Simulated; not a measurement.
Entries from a set of simulations; values are calculated unless marked as measured.

## Simulated STM of Co monolayer on Cr(100), started ferromagnetic

The cell holds 12 atoms: 10 Cr and 2 Co. Its edges and angles: a = 4.073 Å, b = 4.073 Å, c = 24.119 Å, α = 90.0°, β = 90.0°, γ = 90.0°. Vacuum lies along c.

```xyz
12
Lattice="4.0729 0.0000 0.0000 0.0000 4.0729 0.0000 0.0000 0.0000 24.1192" Properties=species:S:1:pos:R:3
Cr    0.0000    2.0365    8.5000
Cr    2.0365    0.0000    8.5000
Cr    0.0000    0.0000    9.9400
Cr    2.0365    2.0365    9.9400
Cr    0.0000    2.0365   11.4036
Cr    2.0365    0.0000   11.4036
Cr    0.0000    0.0000   12.8057
Cr    2.0365    2.0365   12.8057
Cr    0.0000    2.0365   14.2659
Cr    2.0365    0.0000   14.2659
Co    0.0000    0.0000   15.4857
Co    2.0365    2.0365   15.4857
```

- method: plane-wave DFT, PBE, built-in PAW; Tersoff-Hamann images (and 4 further levels or steps)
- program: unnamed code
- settings of one run: cutoff 420 eV, 16×16×1 k-mesh, Fermi-Dirac occupations, smearing width 0.05 eV, collinear spin, surface Co monolayer on Cr(100), started ferromagnetic, biases (-0.3, -1, -2, 0.3, 1, 2) V, heights (3, 4.5) Å, PAW set soft 2, starting moments 2 2 -2 -2 2 2 -2 -2 2 2 3 3 μB
- cost: 6 runs, 2.3 h in all on 4 threads of Arm Neoverse V1, shared host (the runs of this entry)
- notes: The run is spin-polarised, with a total moment of 6.32 μB a cell (absolute 17.73). The program’s warnings: look outside group, moment headroom below auto and published levels not confirmed. The in-plane cell was held at the value typed in, not relaxed.
- work function: 4.39 eV
- filled states, sample bias -0.3 V, setpoint the mean density at 3 Å: corrugation 0.096 Å, highest over Co
- filled states, sample bias -0.3 V, setpoint the mean density at 4.5 Å: corrugation 0.022 Å, highest over Co
- filled states, sample bias -1 V, setpoint the mean density at 3 Å: corrugation 0.083 Å, highest over Co
- filled states, sample bias -1 V, setpoint the mean density at 4.5 Å: corrugation 0.016 Å, highest over Co
- filled states, sample bias -2 V, setpoint the mean density at 3 Å: corrugation 0.057 Å, highest over Co
- filled states, sample bias -2 V, setpoint the mean density at 4.5 Å: corrugation 0.0078 Å, too flat to name a site
- empty states, sample bias +0.3 V, setpoint the mean density at 3 Å: corrugation 0.12 Å, highest over Co
- empty states, sample bias +0.3 V, setpoint the mean density at 4.5 Å: corrugation 0.020 Å, highest over Co
- empty states, sample bias +1 V, setpoint the mean density at 3 Å: corrugation 0.18 Å, highest over Co
- empty states, sample bias +1 V, setpoint the mean density at 4.5 Å: corrugation 0.042 Å, highest over Co
- empty states, sample bias +2 V, setpoint the mean density at 3 Å: corrugation 0.14 Å, highest over Co
- empty states, sample bias +2 V, setpoint the mean density at 4.5 Å: corrugation 0.023 Å, highest over Co

The bright spots lie over Co in the filled states and over Co in the empty states, with corrugations from 0.0078 to 0.18 Å. Between 3 and 5 Å the density falls as exp(−2κz) with κ from 0.94 to 1.21 Å⁻¹, so the current drops by a factor of 6.5 to 11 per ångström.

[Logs are printed without paths, hosts, clocks, repeated set-up lines and the standing remarks that a program may print on its own settings, such as how far it seeks lower states.]

[Hosts, paths, dates, database ids (printed as entryN), source tags and the programs' standing remarks are cut or masked in the printed files.]
